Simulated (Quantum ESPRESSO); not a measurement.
# AlN (6H polytype, cell built by hand): band edges, effective masses and transport, part 2 of 6

How do electrons and holes move in AlN (6H polytype, cell built by hand)? Find the band edges, their curvature and the transport coefficients against doping.

Quantum ESPRESSO 7.5; DFT PBEsol, scalar-relativistic, plane waves, GBRV ultrasoft pseudopotentials.

So far, gap on the ground-state mesh (eV): step 2 (a first look on a coarse mesh) 3.67.

## 3. Relaxing the structure

Band edges move by tens of meV for each per cent of volume, so cell and ions are relaxed before anything is read from the bands.

File relax.in:

```
 &control
    calculation='vc-relax',
    prefix='x',
    outdir='./tmp',
    pseudo_dir='./pseudo',
    tprnfor=.true.,
    tstress=.true.,
    forc_conv_thr=2.0d-05,
    etot_conv_thr=1.0d-07,
    nstep=40,
 /
 &system
    ibrav=0,
    nat=12,
    ntyp=2,
    ecutwfc=45.0,
    ecutrho=270.0,
    occupations='fixed',
    nbnd=26,
 /
 &electrons
    conv_thr=1.0d-11,
    mixing_beta=0.7,
    electron_maxstep=100,
 /
 &ions
 /
 &cell
    press_conv_thr=0.1,
 /
ATOMIC_SPECIES
 Al     26.9815  Al.upf
 N      14.0070  N.upf
CELL_PARAMETERS angstrom
     3.112000000    0.000000000    0.000000000
    -1.556000000    2.695071000    0.000000000
     0.000000000    0.000000000   15.245624000
ATOMIC_POSITIONS crystal
 Al     0.000000000   0.000000000   0.000000000
 Al     0.333333000   0.666667000   0.166667000
 Al     0.666667000   0.333333000   0.333333000
 Al     0.000000000   0.000000000   0.500000000
 Al     0.666667000   0.333333000   0.666667000
 Al     0.333333000   0.666667000   0.833333000
 N      0.000000000   0.000000000   0.125000000
 N      0.333333000   0.666667000   0.291667000
 N      0.666667000   0.333333000   0.458333000
 N      0.000000000   0.000000000   0.625000000
 N      0.666667000   0.333333000   0.791667000
 N      0.333333000   0.666667000   0.958333000
K_POINTS automatic
 9 9 2 0 0 0
```

Command:

```console
$ OMP_NUM_THREADS=1 mpirun -n 4 pw.x -nk 4 -in relax.in > relax.out
```

The program printed:

```text
[banner, memory and clock lines left out]
Program PWSCF v.7.5

     Message from routine setup:
     using ibrav=0 with symmetry is DISCOURAGED, use correct ibrav instead

     G-vector sticks info

     bravais-lattice index     =            0
     lattice parameter (alat)  =       5.8808  a.u.
     unit-cell volume          =     862.8824 (a.u.)^3
     number of atoms/cell      =           12
     number of atomic types    =            2
     number of electrons       =        48.00
     number of Kohn-Sham states=           26
     kinetic-energy cutoff     =      45.0000  Ry
     charge density cutoff     =     270.0000  Ry
     scf convergence threshold =      1.0E-11
     mixing beta               =       0.7000
     number of iterations used =            8  plain     mixing
     energy convergence thresh.=      1.0E-07
     force convergence thresh. =      2.0E-05
     press convergence thresh. =      1.0E-01
     Exchange-correlation= SLA  PW   PSX  PSC
                           (   1   4  10   8   0   0   0)
     nstep                     =           40

     celldm(1)=   5.880828  celldm(2)=   0.000000  celldm(3)=   0.000000
     celldm(4)=   0.000000  celldm(5)=   0.000000  celldm(6)=   0.000000

     crystal axes: (cart. coord. in units of alat)
               a(1) = (   1.000000   0.000000   0.000000 )
               a(2) = (  -0.500000   0.866025   0.000000 )
               a(3) = (   0.000000   0.000000   4.898979 )

     reciprocal axes: (cart. coord. in units 2 pi/alat)
               b(1) = (  1.000000  0.577350 -0.000000 )
               b(2) = (  0.000000  1.154701  0.000000 )
               b(3) = (  0.000000 -0.000000  0.204124 )

     PseudoPot. # 1 for Al read from file:
     ./pseudo/Al.upf
     Pseudo is Ultrasoft + core correction, Zval =  3.0
     Using radial grid of  893 points,  3 beta functions with:
                l(1) =   0
                l(2) =   1
                l(3) =   2
     Q(r) pseudized with  8 coefficients,  rinner =    0.900   0.900   0.900
                                                       0.900   0.900

     PseudoPot. # 2 for N  read from file:
     ./pseudo/N.upf
     Pseudo is Ultrasoft + core correction, Zval =  5.0
     Using radial grid of  729 points,  4 beta functions with:
                l(1) =   0
                l(2) =   0
                l(3) =   1
                l(4) =   1
     Q(r) pseudized with  8 coefficients,  rinner =    0.900   0.900   0.900

     atomic species   valence    mass     pseudopotential
     Al                3.00    26.98150     Al( 1.00)
     N                 5.00    14.00700     N ( 1.00)

     12 Sym. Ops. (no inversion) found ( 6 have fractional translation)

   Cartesian axes

     site n.     atom                  positions (alat units)
         1        Al     tau(   1) = (   0.0000000   0.0000000   0.0000000  )
         2        Al     tau(   2) = (  -0.0000005   0.5773505   0.8164982  )
         3        Al     tau(   3) = (   0.5000005   0.2886748   1.6329915  )
         4        Al     tau(   4) = (   0.0000000   0.0000000   2.4494897  )
         5        Al     tau(   5) = (   0.5000005   0.2886748   3.2659879  )
         6        Al     tau(   6) = (  -0.0000005   0.5773505   4.0824812  )
         7        N      tau(   7) = (   0.0000000   0.0000000   0.6123724  )
         8        N      tau(   8) = (  -0.0000005   0.5773505   1.4288706  )
         9        N      tau(   9) = (   0.5000005   0.2886748   2.2453639  )
        10        N      tau(  10) = (   0.0000000   0.0000000   3.0618621  )
        11        N      tau(  11) = (   0.5000005   0.2886748   3.8783604  )
        12        N      tau(  12) = (  -0.0000005   0.5773505   4.6948537  )

     number of k points=    24
                       cart. coord. in units 2pi/alat
        k(    1) = (   0.0000000   0.0000000   0.0000000), wk =   0.0123457
        k(    2) = (   0.0000000   0.0000000  -0.1020621), wk =   0.0123457
        k(    3) = (   0.0000000   0.1283001   0.0000000), wk =   0.0740741
        k(    4) = (   0.0000000   0.1283001  -0.1020621), wk =   0.0740741
        k(    5) = (   0.0000000   0.2566001   0.0000000), wk =   0.0740741
        k(    6) = (   0.0000000   0.2566001  -0.1020621), wk =   0.0740741
        k(    7) = (   0.0000000   0.3849002   0.0000000), wk =   0.0740741
        k(    8) = (   0.0000000   0.3849002  -0.1020621), wk =   0.0740741
        k(    9) = (   0.0000000   0.5132003   0.0000000), wk =   0.0740741
        k(   10) = (   0.0000000   0.5132003  -0.1020621), wk =   0.0740741
        k(   11) = (   0.1111111   0.1924501   0.0000000), wk =   0.0740741
        k(   12) = (   0.1111111   0.1924501  -0.1020621), wk =   0.0740741
        k(   13) = (   0.1111111   0.3207502   0.0000000), wk =   0.1481481
        k(   14) = (   0.1111111   0.3207502  -0.1020621), wk =   0.1481481
        k(   15) = (   0.1111111   0.4490502   0.0000000), wk =   0.1481481
        k(   16) = (   0.1111111   0.4490502  -0.1020621), wk =   0.1481481
[...]
Dense  grid:    64843 G-vectors     FFT dimensions: (  32,  32, 160)

     Smooth grid:    35403 G-vectors     FFT dimensions: (  25,  25, 128)

     Initial potential from superposition of free atoms

     starting charge      47.9858, renormalised to      48.0000
     Starting wfcs are   48 randomized atomic wfcs

     per-process dynamical memory:    59.7 Mb

     Self-consistent Calculation

     iteration #  1     ecut=    45.00 Ry     beta= 0.70
     Davidson diagonalization with overlap
     ethr =  1.00E-02,  avg # of iterations =  2.2

     total energy              =    -160.33911330 Ry
     estimated scf accuracy    <       3.43655970 Ry

     iteration #  2     ecut=    45.00 Ry     beta= 0.70
     Davidson diagonalization with overlap
     ethr =  7.16E-03,  avg # of iterations =  2.2

     total energy              =    -161.50004646 Ry
     estimated scf accuracy    <       2.23577957 Ry

     iteration #  3     ecut=    45.00 Ry     beta= 0.70
     Davidson diagonalization with overlap
     ethr =  4.66E-03,  avg # of iterations =  2.0

     total energy              =    -161.78991979 Ry
     estimated scf accuracy    <       0.03979722 Ry

     iteration #  4     ecut=    45.00 Ry     beta= 0.70
     Davidson diagonalization with overlap
     ethr =  8.29E-05,  avg # of iterations =  5.5

     total energy              =    -161.81528133 Ry
     estimated scf accuracy    <       0.04223855 Ry

     iteration #  5     ecut=    45.00 Ry     beta= 0.70
     Davidson diagonalization with overlap
     ethr =  8.29E-05,  avg # of iterations =  1.4

[...]
l(1) =   0
                l(2) =   0
                l(3) =   1
                l(4) =   1
     Q(r) pseudized with  8 coefficients,  rinner =    0.900   0.900   0.900

     atomic species   valence    mass     pseudopotential
     Al                3.00    26.98150     Al( 1.00)
     N                 5.00    14.00700     N ( 1.00)

     12 Sym. Ops. (no inversion) found ( 6 have fractional translation)

   Cartesian axes

     site n.     atom                  positions (alat units)
         1        Al     tau(   1) = (  -0.0000000  -0.0000000   0.0006171  )
         2        Al     tau(   2) = (  -0.0000005   0.5754904   0.8058263  )
         3        Al     tau(   3) = (   0.4983895   0.2877447   1.6177075  )
         4        Al     tau(   4) = (  -0.0000000  -0.0000000   2.4293051  )
         5        Al     tau(   5) = (   0.4983895   0.2877447   3.2345143  )
         6        Al     tau(   6) = (  -0.0000005   0.5754904   4.0463955  )
         7        N      tau(   7) = (   0.0000000  -0.0000000   0.6086540  )
         8        N      tau(   8) = (  -0.0000005   0.5754904   1.4171875  )
         9        N      tau(   9) = (   0.4983895   0.2877447   2.2288995  )
        10        N      tau(  10) = (   0.0000000   0.0000000   3.0373420  )
        11        N      tau(  11) = (   0.4983895   0.2877447   3.8458755  )
        12        N      tau(  12) = (  -0.0000005   0.5754904   4.6575875  )

     number of k points=    24
                       cart. coord. in units 2pi/alat
[...]
k(   17) = (   0.1114703   0.5792165  -0.0000000), wk =   0.0740741
        k(   18) = (   0.1114703   0.5792165  -0.1029362), wk =   0.0740741
        k(   19) = (   0.2229405   0.3861443  -0.0000000), wk =   0.0740741
        k(   20) = (   0.2229405   0.3861443  -0.1029362), wk =   0.0740741
        k(   21) = (   0.2229405   0.5148591  -0.0000000), wk =   0.1481481
        k(   22) = (   0.2229405   0.5148591  -0.1029362), wk =   0.1481481
        k(   23) = (   0.3344108   0.5792165  -0.0000000), wk =   0.0246914
        k(   24) = (   0.3344108   0.5792165  -0.1029362), wk =   0.0246914

     Dense  grid:    63845 G-vectors     FFT dimensions: (  32,  32, 150)

     Smooth grid:    34693 G-vectors     FFT dimensions: (  25,  25, 128)

     Initial potential from superposition of free atoms

     starting charge      47.9858, renormalised to      48.0000
     Starting wfcs are   48 randomized atomic wfcs

     per-process dynamical memory:    63.7 Mb

     Self-consistent Calculation

[...]
c_bands:  1 eigenvalues not converged
[...]
total energy              =    -161.81552711 Ry
[...]
iteration # 13     ecut=    45.00 Ry     beta= 0.70
     Davidson diagonalization with overlap
     ethr =  2.34E-11,  avg # of iterations =  3.1

     total energy              =    -161.81552712 Ry
     estimated scf accuracy    <       0.00000002 Ry

     iteration # 14     ecut=    45.00 Ry     beta= 0.70
     Davidson diagonalization with overlap
     ethr =  2.34E-11,  avg # of iterations =  2.0

     total energy              =    -161.81552712 Ry
     estimated scf accuracy    <          5.7E-11 Ry

     iteration # 15     ecut=    45.00 Ry     beta= 0.70
     Davidson diagonalization with overlap
     ethr =  1.19E-13,  avg # of iterations =  5.1

     total energy              =    -161.81552712 Ry
     estimated scf accuracy    <          1.9E-10 Ry

     iteration # 16     ecut=    45.00 Ry     beta= 0.70
     Davidson diagonalization with overlap
     ethr =  1.19E-13,  avg # of iterations =  2.0

     total energy              =    -161.81552712 Ry
     estimated scf accuracy    <          1.1E-11 Ry

     iteration # 17     ecut=    45.00 Ry     beta= 0.70
     Davidson diagonalization with overlap
     ethr =  1.00E-13,  avg # of iterations =  2.0

     total energy              =    -161.81552712 Ry
     estimated scf accuracy    <          1.1E-12 Ry

     iteration # 18     ecut=    45.00 Ry     beta= 0.70
     Davidson diagonalization with overlap
     ethr =  1.00E-13,  avg # of iterations =  1.0

     total energy              =    -161.81552712 Ry
     estimated scf accuracy    <          6.7E-13 Ry

     iteration # 19     ecut=    45.00 Ry     beta= 0.70
     Davidson diagonalization with overlap
     ethr =  1.00E-13,  avg # of iterations =  1.0

     total energy              =    -161.81552712 Ry
     estimated scf accuracy    <          1.4E-13 Ry

     iteration # 20     ecut=    45.00 Ry     beta= 0.70
     Davidson diagonalization with overlap
     ethr =  1.00E-13,  avg # of iterations =  1.0

     End of self-consistent calculation

          k = 0.0000 0.0000 0.0000 (  4345 PWs)   bands (ev):

[...]
k =-0.0000-0.0000-0.1029 (  4368 PWs)   bands (ev):

[...]
k = 0.1115 0.5792-0.0000 (  4336 PWs)   bands (ev):

[...]
10.9634  11.4682

          k = 0.1115 0.5792-0.1029 (  4336 PWs)   bands (ev):

[...]
11.1682  11.1682

          k = 0.2229 0.3861-0.0000 (  4348 PWs)   bands (ev):

[...]
12.5650  12.7579

          k = 0.2229 0.3861-0.1029 (  4320 PWs)   bands (ev):

[...]
12.6701  12.6701

          k = 0.2229 0.5149-0.0000 (  4313 PWs)   bands (ev):

[...]
11.9076  12.3638

          k = 0.2229 0.5149-0.1029 (  4314 PWs)   bands (ev):

[...]
2.1596   2.1596   2.4782   2.4782   3.4613   3.4613   3.8311   3.8311
     4.4084   4.4084   4.7957   4.7957   5.5481   5.5481   5.9114   5.9114
    12.1249  12.1249

          k = 0.3344 0.5792-0.0000 (  4314 PWs)   bands (ev):

    -5.6629  -5.6629  -5.5886  -5.5878  -5.5613  -5.5613   2.0659   2.0675
     2.0675   2.3998   2.5985   2.5985   2.7779   2.7779   3.0479   3.8050
     3.9203   3.9203   4.9426   4.9426   5.1218   5.6855   5.7977   5.7977
    12.4482  12.4483

          k = 0.3344 0.5792-0.1029 (  4320 PWs)   bands (ev):

    -5.6629  -5.6629  -5.5882  -5.5882  -5.5613  -5.5613   2.1362   2.1362
     2.1937   2.1937   2.3507   2.3507   3.0876   3.0876   3.4293   3.4293
     3.7002   3.7002   5.1175   5.1175   5.4383   5.4383   5.7090   5.7090
    12.4852  12.4852

     highest occupied, lowest unoccupied level (ev):     6.8436   10.6411

!    total energy              =    -161.81552712 Ry
     estimated scf accuracy    <          1.9E-14 Ry

     The total energy is the sum of the following terms:
     one-electron contribution =      -6.37000773 Ry
     hartree contribution      =      33.66083093 Ry
     xc contribution           =     -58.70135781 Ry
     ewald contribution        =    -130.40499251 Ry

     convergence has been achieved in  20 iterations

     Forces acting on atoms (cartesian axes, Ry/au):

[...]
atom    5 type  1   force =     0.00000000    0.00000000    0.00001342
     atom    6 type  1   force =    -0.00000000    0.00000000    0.00000060
     atom    7 type  2   force =     0.00000000    0.00000000   -0.00001221
     atom    8 type  2   force =     0.00000000    0.00000000    0.00000201
     atom    9 type  2   force =     0.00000000    0.00000000    0.00000606
     atom   10 type  2   force =    -0.00000000   -0.00000000   -0.00001221
     atom   11 type  2   force =     0.00000000    0.00000000    0.00000201
     atom   12 type  2   force =    -0.00000000   -0.00000000    0.00000606

     Total force =     0.000031     Total SCF correction =     0.000000

     Computing stress (Cartesian axis) and pressure

          total   stress  (Ry/bohr**3)                   (kbar)     P=        0.11
   0.00000059  -0.00000000  -0.00000000            0.09       -0.00       -0.00
  -0.00000000   0.00000059  -0.00000000           -0.00        0.09       -0.00
  -0.00000000  -0.00000000   0.00000105           -0.00       -0.00        0.15

     XML data file, charge density, pseudopotentials, collected wavefunctions
```

Run time: 2.2 min. Hardware: 4 MPI ranks of Arm Neoverse V1, shared host; peak memory 0.11 GiB; 8.7 min of CPU time.

Step by step:

```tsv
step	energy less that of the first step (eV)	largest force (eV/Å)	volume (Å³)
1	0.0000	0.2197	127.87
2	-0.0205	0.1164	125.98
3	-0.0219	0.0698	125.90
4	-0.0228	0.0200	125.93
5	-0.0229	0.0040	125.96
6	-0.0229	0.0020	125.96
7	-0.0229	0.0009	125.97
8	-0.0229	0.0004	125.96
9	-0.0223	0.0003	125.96
```

```tsv
conventional cell, symmetrised	before	after	change
a (Å)	3.112	3.102	-0.3 %
b (Å)	3.112	3.102	-0.3 %
c (Å)	15.246	15.116	-0.8 %
volume (Å³/atom)	10.66	10.50	-1.5 %
```

The atoms that moved most (Å, as changes of fractional coordinates times the final cell):

```tsv
atom	dx	dy	dz	length
Al2	0.000	0.000	-0.012	0.012
Al5	0.000	0.000	-0.012	0.012
N12	0.000	0.000	0.008	0.008
N9	0.000	0.000	0.008	0.008
```

Final coordinates:

```cif
data_structure
_symmetry_space_group_name_H-M 'P 1'
_symmetry_Int_Tables_number 1
_cell_length_a 3.1020
_cell_length_b 3.1020
_cell_length_c 15.1162
_cell_angle_alpha 90.000
_cell_angle_beta 90.000
_cell_angle_gamma 120.000
_cell_volume 125.96
loop_
_atom_site_label
_atom_site_type_symbol
_atom_site_fract_x
_atom_site_fract_y
_atom_site_fract_z
_atom_site_occupancy
Al1 Al 0.00000 0.00000 0.00013 1
Al2 Al 0.33333 0.66667 0.16590 1
Al3 Al 0.66667 0.33333 0.33304 1
Al4 Al 0.00000 0.00000 0.50013 1
Al5 Al 0.66667 0.33333 0.66590 1
Al6 Al 0.33333 0.66667 0.83304 1
N7 N 0.00000 0.00000 0.12531 1
N8 N 0.33333 0.66667 0.29176 1
N9 N 0.66667 0.33333 0.45887 1
N10 N 0.00000 0.00000 0.62531 1
N11 N 0.66667 0.33333 0.79176 1
N12 N 0.33333 0.66667 0.95887 1
```

Numbers from this step:

* free energy: -2201.6124 eV
* energy per atom: -183.4677 eV
* volume per atom: 10.50 Å³
* pressure: 0.01100 GPa
* gap on the ground-state mesh: 3.797 eV

The relaxation ends with a largest force of 3.5e-4 eV/Å.

[end of part 2 of 6]

[Launcher and loader lines and one remark on files are left out of these logs.]

[Logs are printed without paths, hosts, clocks, repeated set-up lines and the standing remarks that a program may print on its own settings, such as how far it seeks lower states.]

[Hosts, paths, dates, database ids (printed as entryN), source tags and the programs' standing remarks are cut or masked in the printed files.]
